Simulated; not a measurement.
Entries from a set of simulations; values are calculated unless marked as measured.

## The honeycomb AlP bilayer (AB) between two gates

The cell holds 4 atoms: 2 P and 2 Al. Its edges and angles: a = 3.849 Å, b = 3.849 Å, c = 37.071 Å, α = 90.0°, β = 90.0°, γ = 120.0°. Regions: layer 1: honeycomb AlP, 2 atoms (1 P and 1 Al); layer 2: honeycomb AlP, 2 atoms (1 P and 1 Al). Vacuum lies along c.

```yaml
method: plane-wave DFT, PBE-D3(BJ), built-in PAW (and 1 further level or step)
program: unnamed code
settings_of_one_run: cutoff 420 eV, 42×42×1 k-mesh, smearing width 0.02585 eV, 2 layers, stack honeycomb AlP bilayer (AB), gates two, opposite, displacement field 0, PAW set soft 2, distance from the layer to a gate 5 Å
cost: 9 runs, 18 min in all on 4 threads of Intel Xeon Platinum 8259CL at 2.50GHz (Skylake/Cascade Lake), shared host (the runs of this entry)
notes: The program’s warnings: xc potential rough in thin density.
gap_with_uncharged_gates: 0.892 eV
electrostatic_distance_between_the_gates: 7.75 Å
geometric_distance_between_the_gates: 13.4 Å
gap_at_3p62_v_nm: 0.878 eV
```

The gap goes from 0.89 to 0.88 eV at 3.6 V/nm. The layers screen the field: the voltage is that of a vacuum gap 5.6 Å narrower than the real distance.

[Logs are printed without paths, hosts, clocks, repeated set-up lines and the standing remarks that a program may print on its own settings, such as how far it seeks lower states.]

[Hosts, paths, dates, database ids (printed as entryN), source tags and the programs' standing remarks are cut or masked in the printed files.]

[Maps of the electrostatic potential energy from the program leave out the sawtooth potential of an applied field or a dipole correction, so their vacuum need not be flat; planar profiles and work functions include it.]
